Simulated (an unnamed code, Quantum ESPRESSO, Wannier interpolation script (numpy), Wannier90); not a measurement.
# Turning the moments of 1 ML V on W(001), 1 substrate layers

Aim: see how the Hall vector of 1 ML V on W(001), 1 substrate layers follows the direction of the moments.

Method: PBE, plane waves, spinors with spin–orbit coupling; Wannier interpolation on the unnamed code's states.

## 1. The structure

The cell holds 2 atoms: 1 W and 1 V. Cell: a = 3.165 Å, b = 3.165 Å, c = 15.529 Å, α = 90.0°, β = 90.0°, γ = 90.0°. pseudomorphic film on a typed substrate lattice, hard-sphere layer spacings, unrelaxed, 14 A of vacuum. Vacuum lies along c.

 

## 2. SCF on spinors, the unnamed code

Without spin–orbit coupling the anomalous Hall conductivity of a collinear magnet vanishes, so the run uses two-component states. It also sets the energy scale for the windows of the Wannier step. With the coupling on, the direction of the moments lowers the symmetry and decides which components may be finite. A path through the zone is solved too, as a test for the model.

Starting order: parallel moments, majority spin along (0.00, 0.00, 1.00).

The input, input.yaml:

```yaml
crystal:
  lattice:
    - [3.16469, 0.0, 0.0]
    - [0.0, 3.16469, 0.0]
    - [0.0, 0.0, 15.529173]
  atoms:
    - { symbol: W, position: [0.0, 0.0, 0.450764], spin: 1.0, spin_axis: [0.0, 0.0, 1.0] }
    - { symbol: V, position: [0.5, 0.5, 0.549236], spin: 1.5, spin_axis: [0.0, 0.0, 1.0] }
kpoints:
  mp_grid: { grid: [7, 7, 1] }
  band_path:
    path: [[0.0, 0.0, 0.0], [0.0, 0.5, 0.0], [0.5, 0.5, 0.0], [0.0, 0.0, 0.0]]
    npoints: 15
scf:
  occupations: { method: fermi_dirac, width: 0.05 }
  n_extra_bands: 27
  max_iter: 120
hamiltonian:
  xc: pbe
  pseudopotentials: { kind: nc_fr }
magnetization:
  noncollinear: true
  spin_orbit: true
basis:
  ecutwfc: 910.0
output:
  write_bands: true
  eigenvalues: true
checkpoint:
  write: ck
```

Launch:

```sh
> dft run input.yaml --threads 2 --pin off --max-ram 6144MiB --backend cpu --events-out ev --progress --plain --runs-dir out
```

Numbers of over 12 decimals in the logs are rounded to 6 here.

The log of the run:

```text
Warning: basis.ecutwfc = 910 eV is below the records' recommended 1142.878222 eV, and the density's cutoff is lower with it unless basis.ecutrho_ratio is high enough to keep the records' density cutoff: compare with a run at a higher cutoff
scf.n_extra_bands = 27 over 27 filled bands (N_el = 27.0): the run solves 54 bands
Engine: dft, aarch64-unknown-linux-gnu
Pseudopotentials: kind: nc_fr
[...]
k-point 0: bands = [... 23 lower, 0.2725, 0.4985, 0.5920, 0.9171, 0.9983, 1.1710, 1.4066, 1.4672, ... 23 higher]
  k-point 1: bands = [... 23 lower, 0.1457, 0.4508, 0.6948, 0.8362, 0.9176, 1.1431, 1.3159, 1.4882, ... 23 higher]
  k-point 2: bands = [... 23 lower, -0.0073, 0.1645, 0.3355, 0.5360, 0.8912, 0.9829, 1.4933, 1.5942, ... 23 higher]
  k-point 9: bands = [... 23 lower, -0.7135, 0.8694, 1.0820, 1.4606, 1.7479, 1.9089, 2.1234, 2.7195, ... 23 higher]
[key lines of the parts left out:]
SCF converged after 31 iterations
Magnetization: |M| = 0.8890 μB,  M = (-0.0000, +0.0000, +0.8890) μB
Free energy (F): -4072.044049 eV
Fermi energy:    0.850047 eV
```

Wall time 2.7 min (2 threads of Arm Neoverse V2, shared host); peak memory 1.5 GiB; 5.3 min of CPU time.

This step gave:

```
Fermi energy  : 0.8500 eV
magnetization : 0.8890 μB
```

The run ends ferrimagnetic; some typed moments changed sign, turned or fell under 0.15 μB.

The cutoff lies under the one recommended for these potentials, to save time; total energies need not be converged at it.

## 3. The Wannier set

Hall sums need up to millions of k-points, far too many to solve directly. Wannier functions carry the Hamiltonian from a coarse mesh to any point. States in the frozen window are kept exactly on the mesh, and the wide outer window gives the s and p orbitals states to project on.

Trial orbitals: W 6s, W 6p, W 5d, V 4s, V 4p and V 3d (36 spinor functions). The windows are counted from the Fermi energy of the run before: outer to 38.0 eV above it, frozen to 3.0 eV.

input.yaml, the sections that differ from step 2:

```yaml
kpoints:
  mp_grid: { grid: [7, 7, 1] }
checkpoint:
  read: ck
  post_process_only: true
output:
  wannier:
    kmesh: [4, 4, 1]
    projections:
      - { species: W, l: s, shell: 6 }
      - { species: W, l: p, shell: 6 }
      - { species: W, l: d, shell: 5 }
      - { species: V, l: s, shell: 4 }
      - { species: V, l: p, shell: 4 }
      - { species: V, l: d, shell: 3 }
    seedname: w
    disentanglement:
      window: [-5.17, 38.85]
      frozen_window: [-5.17, 3.85]
      conv_tol: 1.0e-07
      mix: 1.0
    minimise: true
    conv_tol: 1.0e-05
    max_iter: 1500
    write_tb: true
    ahc: { kmesh: [16, 16, 1], sigma_tolerance_s_per_cm: 10.0 }
# crystal, scf, hamiltonian, magnetization, basis: as in step 2
```

The log of the run:

```text
[...]
W: the file doesn't list 6p, so it is added from the neutral free atom
V: the file doesn't list 4p, so it is added from the neutral free atom
[...]
Crystal: 2 atoms, lattice volume = 155.529 Å³
Basis set: ecut = 910 eV, 9637 PW (Γ)
Bands: 54, of which v1, the nominal top of the filled ones, is band 27 counted from 1 (26 counted from 0)
Symmetry: 4 space group operations + 4 with time reversal
[...]
WARN: <dir> 500 periodic images of 450 elements of H(R) lie 4.88e-4 to 1.95e-3 Å beyond their element's nearest image, near the 9.77e-4 Å window within which an element is shared among its images; whether they share it moves the interpolated H(k) by 1.7e-1 eV (Frobenius norm, root mean square over the Brillouin zone); at the model's own mesh points H(k) does not change
[key lines of the parts left out:]
Magnetization: |M| = 0.8890 μB,  M = (+0.0000, +0.0000, +0.8890) μB
Free energy (F): -4072.044049 eV
Fermi energy:    0.850047 eV
```

Elapsed: 8.2 min, on 2 threads; peak memory 2.8 GiB; 16 min of CPU time.

Numbers from this step:

| Quantity | Value |
| --- | --- |
| gauge-invariant spread | 33.67 Å² |
| total spread | 39.26 Å² |
| line searches of the spread | 104 |
| subspace iterations | 1673 |
| mean miss of frozen states between mesh points | 0.01245 eV |

## 4. Berry-phase sums

Now the model is summed over the zone. Several meshes show the convergence; the finer ones use the symmetry of the state to skip equivalent points.

A script picks the subspace from the projections, lowers the spread by a short descent, and takes spin and orbital operators from the orthonormalised projections. Pairs of states closer than 0.02 eV are damped in the spin and orbital sums (the key broadening serves the optics alone). Meshes are rounded to multiples of the Wannier mesh, and the results are averaged over the point group, which imposes its zeros and equalities. The tops of the windows are set anew from the energies on the Wannier mesh. The cell holds 15.5 Å along the normal, vacuum included. Logs give S/cm of that cell; tables and results give the sheet's conductance, and components with a current or field along the normal have no meaning. The axis is that of the majority spin, which the programs print as a positive magnetization.

The input, berry.in:

```
seed = w
model = projections
fermi_energy = 0.85005
temperature = 300
threads = 2
electrons = 11
moments = 0.000 -0.000 -0.687  -0.000 0.000 1.589
meshes = 52 52 1  112 112 1  164 164 1
reduce_mesh = true
outer_window = -5.17 38.40
frozen_window = -5.17 3.85
subspace_iterations = 15
spread_steps = 150
start = atomic
broadening = 0.1
plane = -0.5 -0.5 -0.0  1 0 0  0 1 0
plane_points = 61
node_window = 0.2
node_mesh = 14
tight_binding_limit = true
bands_file = bands.tsv
path = 0 0 0  0 0.5 0  0.5 0.5 0  0 0 0
check_window = 1.5
```

Launch:

```sh
> python berry.py berry.in
```

The log of the run:

```text
Wannier interpolation of Berry-phase quantities

 bands 218, functions 36, k-points 16 (4 4 1), neighbours 6
 states in the outer window: 160 to 200; frozen: 19 to 23
 subspace: Omega_I = 34.8508 A^2 after 15 iterations; least singular value of the projections 1.07e-01; spread descent 45 steps; share on the trial orbitals 0.9579
 total spread 48.8228 A^2
   n      centre (A)                     spread (A^2)
   1    0.0000    0.0000    7.7560     1.3773
   2    0.0000    0.0000    7.7503     1.2752
   3    0.0000    0.0000    5.6738     1.6614
   4    0.0000    0.0000    5.6976     1.6090
   5    0.0000    0.0000    6.4470     1.8624
   6    0.0000    0.0000    6.4396     1.8282
[...]
sums are averaged over 8 operations of the point group (4 with time reversal)
 Fermi level of the model for 11 electrons at 300 K: 0.7908 eV (-59 meV from the typed one)

 bands on the path within 1.5 eV of the Fermi level: miss against the run's own, r.m.s. 30.8 meV, largest 158 meV (929 levels)
 model ready after 7 s

 anomalous Hall conductivity at the Fermi level (S/cm)
   mesh            T = 0: yz          zx          xy    |  T: yz          zx          xy       seconds   points summed
   52   52    1          0.0         0.0        10.8  |         0.0         0.0         4.6       3.2      2704
  112  112    1          0.0         0.0      -207.7  |         0.0         0.0       -62.5       2.3      1920
  164  164    1          0.0         0.0      -193.6  |         0.0         0.0       -64.2       4.3      3696
 mesh 52 52 1: spin Hall z:xy x:yz y:zx     -11.5      -9.1    -111.1; orbital     881.5      27.9     479.2; Nernst   0.000   0.000   0.044
 mesh 112 112 1: spin Hall z:xy x:yz y:zx      28.1      -8.7    -111.9; orbital     822.7      28.1     498.5; Nernst   0.000   0.000  -0.345
 mesh 164 164 1: spin Hall z:xy x:yz y:zx      27.9      -8.7    -112.5; orbital     822.6      28.1     498.2; Nernst   0.000   0.000  -0.295
 without the off-diagonal position elements, mesh 112 112 1, at T:         0.0         0.0       -61.9
 largest part removed by the averaging on the shifted mesh 52 52 1 (noise of model and mesh): ahc 2, shc 19, ohc 58

 at the Fermi level, T = 300 K: states below 11.000, density of states 2.801 /eV a cell
 anomalous Nernst conductivity yz zx xy (A/(m K)):     0.000     0.000    -0.295
 plasma energies xx yy zz (eV):    2.613    2.613    0.000
 spin moment of the model (muB):    0.000    0.000    0.895
 orbital moment about the atoms (muB):   0.0000   0.0000  -0.0182
 spin Hall conductivity ((hbar/e) S/cm); rows current, columns field
   x         0.0        0.0        0.0
             0.0        0.0       -8.7
             0.0      112.5        0.0
   y         0.0        0.0        8.7
             0.0        0.0        0.0
          -112.5        0.0        0.0
   z         0.0       27.9        0.0
           -27.9        0.0        0.0
             0.0        0.0        0.0
 orbital (atom-centred) Hall conductivity ((hbar/e) S/cm); rows current, columns field
   x         0.0        0.0        0.0
             0.0        0.0       28.1
             0.0     -498.2        0.0
   y         0.0        0.0      -28.1
             0.0        0.0        0.0
           498.2        0.0        0.0
   z         0.0      822.6        0.0
          -822.6        0.0        0.0
             0.0        0.0        0.0
 Berry curvature dipole D_ab:   0.0000  -0.0109   0.0000   0.0109   0.0000   0.0000   0.0000   0.0000   0.0000

[...]
curvature map on 61 x 61 points: largest |Omega| x y z (A^2)       26.6       26.6      476.2

 touching points of neighbouring bands within 0.2 eV: 0 found (0 s; the search isn't exhaustive)
    k (fractional)              lower band  E-EF (eV)  Chern number

 done after 21 s
```

Wall time 22 s (2 threads); peak memory 0.39 GiB.

Counting electrons on the dense mesh moves the Fermi energy by -59 meV from the typed one; the mesh and smearing of the self-consistent run and the miss of the model all enter. All sums of the script use the moved value.

The model follows the run's bands within 1.5 eV of the Fermi energy to 31 meV r.m.s. and 158 meV at worst, inside the 50 and 400 meV that were set as limits.

On the meshes from coarse to fine the Hall conductance at 300 K reads 0.018, -0.250 and -0.257 e²/h. The last step changes it by about 3 %.

On the meshes from coarse to fine the spin Hall component z:xy at 300 K reads -0.046, 0.113 and 0.112 (hbar/e) e²/h. The value is small, and the last step changes it by about 8.0e-4.

T = 300 K, mesh [164, 164, 1]. Table of anomalous Hall conductivity, xy by shift of the Fermi energy, zero at the neutral filling:

shift of the Fermi energy (eV), anomalous Hall conductivity, xy (e²/h) and a bar from the least value:
```
    -1.50       0.20 #############
    -1.35       0.30 ##############
    -1.20      -0.18 ##########
    -1.05       0.25 ##############
    -0.95       0.92 #####################
    -0.80      -1.14 
    -0.65      -0.97 ##
    -0.50       0.94 #####################
    -0.35      -0.36 ########
    -0.20      -0.33 ########
    -0.05      -0.03 ###########
     0.00      -0.26 #########
     0.05       0.01 ###########
     0.20       0.74 ###################
     0.35       0.94 #####################
     0.50       1.58 ###########################
     0.65       1.87 ##############################
     0.80       0.23 ##############
     0.95       0.15 #############
     1.05      -0.08 ###########
     1.20      -0.73 ####
     1.35      -0.06 ###########
     1.50       0.29 ##############
```

T = 300 K, mesh [164, 164, 1]. Table of spin Hall conductivity, z:xy by shift of the Fermi energy, zero at the neutral filling:

```tsv
shift of the Fermi energy (eV)	spin Hall conductivity, z:xy ((hbar/e) e²/h)
-1.50	1.38
-1.35	0.678
-1.20	0.051
-1.05	-0.037
-0.95	0.427
-0.80	0.723
-0.65	-0.079
-0.50	-0.746
-0.35	-0.551
-0.20	-0.057
-0.05	-0.02
0.00	0.112
0.05	-0.158
0.20	-0.275
0.35	0.689
0.50	1.48
0.65	1.07
0.80	0.872
0.95	-0.492
1.05	-0.16
1.20	-0.052
1.35	-0.244
1.50	0.173
```

## 5. The state with spin–orbit coupling, the unnamed code

The moments are set along another axis, and the chain is run anew.

Starting order: parallel moments, majority spin along (1.00, 0.00, 0.00).

input.yaml, the sections that differ from step 3:

```yaml
crystal:
  lattice:
    - [3.16469, 0.0, 0.0]
    - [0.0, 3.16469, 0.0]
    - [0.0, 0.0, 15.529173]
  atoms:
    - { symbol: W, position: [0.0, 0.0, 0.450764], spin: 1.0, spin_axis: [1.0, 0.0, 0.0] }
    - { symbol: V, position: [0.5, 0.5, 0.549236], spin: 1.5, spin_axis: [1.0, 0.0, 0.0] }
kpoints:
  mp_grid: { grid: [7, 7, 1] }
  band_path:
    path: [[0.0, 0.0, 0.0], [0.0, 0.5, 0.0], [0.5, 0.5, 0.0], [0.0, 0.0, 0.0]]
    npoints: 15
output:
  write_bands: true
  eigenvalues: true
checkpoint:
  write: ck
# scf, hamiltonian, magnetization, basis: as in step 3
```

Launch:

```sh
> dft run input.yaml --threads 2 --pin off --max-ram 6144MiB --backend cpu --events-out ev --progress --plain --runs-dir out
```

The log of the run:

```text
[...]
Crystal: 2 atoms, lattice volume = 155.529 Å³
Basis set: ecut = 910 eV, 9637 PW (Γ)
Bands: 54, of which v1, the nominal top of the filled ones, is band 27 counted from 1 (26 counted from 0)
Symmetry: 2 space group operations + 2 with time reversal
[...]
k-points: 28 of 49
Projection manifold: j_resolved (fully-relativistic pseudo-atomic orbitals)
[...]
k-point 0: bands = [... 23 lower, 0.2533, 0.5250, 0.5418, 1.0073, 1.0132, 1.1915, 1.2843, 1.4241, ... 23 higher]
  k-point 1: bands = [... 23 lower, 0.1356, 0.4379, 0.7841, 0.7855, 0.9355, 1.1796, 1.4098, 1.4243, ... 23 higher]
  k-point 2: bands = [... 23 lower, -0.0048, 0.1668, 0.3676, 0.4854, 0.9065, 1.0211, 1.5227, 1.6624, ... 23 higher]
  k-point 27: bands = [... 23 lower, -0.1912, 0.3210, 0.4511, 0.5235, 0.9187, 1.3799, 1.7769, 1.9856, ... 23 higher]
[key lines of the parts left out:]
SCF converged after 32 iterations
Magnetization: |M| = 0.8960 μB,  M = (+0.8960, -0.0000, -0.0000) μB
Free energy (F): -4072.041026 eV
Fermi energy:    0.844123 eV
```

Run time: 4.6 min. Hardware: 2 threads; peak memory 1.6 GiB.

This step gave:

```
Fermi energy  : 0.8441 eV
magnetization : 0.8960 μB
```

The run ends ferrimagnetic; some typed moments changed sign, turned or fell under 0.15 μB.

[end of part 1 of 2]

[Logs and program files are shortened in this print: banners, set-up blocks, solver, clock and traceback lines can be left out without a mark of their own.]

[Logs are printed without paths, hosts, clocks, repeated set-up lines and the standing remarks that a program may print on its own settings, such as how far it seeks lower states.]

[Hosts, paths, dates, database ids (printed as entryN), source tags and the programs' standing remarks are cut or masked in the printed files.]

[Where a cell is said to come from a database of computed structures, the database is the Materials Project.]

[Lattice constants of own cells that a recipe calls measured were typed without a cited source.]

[This study's Quantum ESPRESSO runs used version 7.5.]
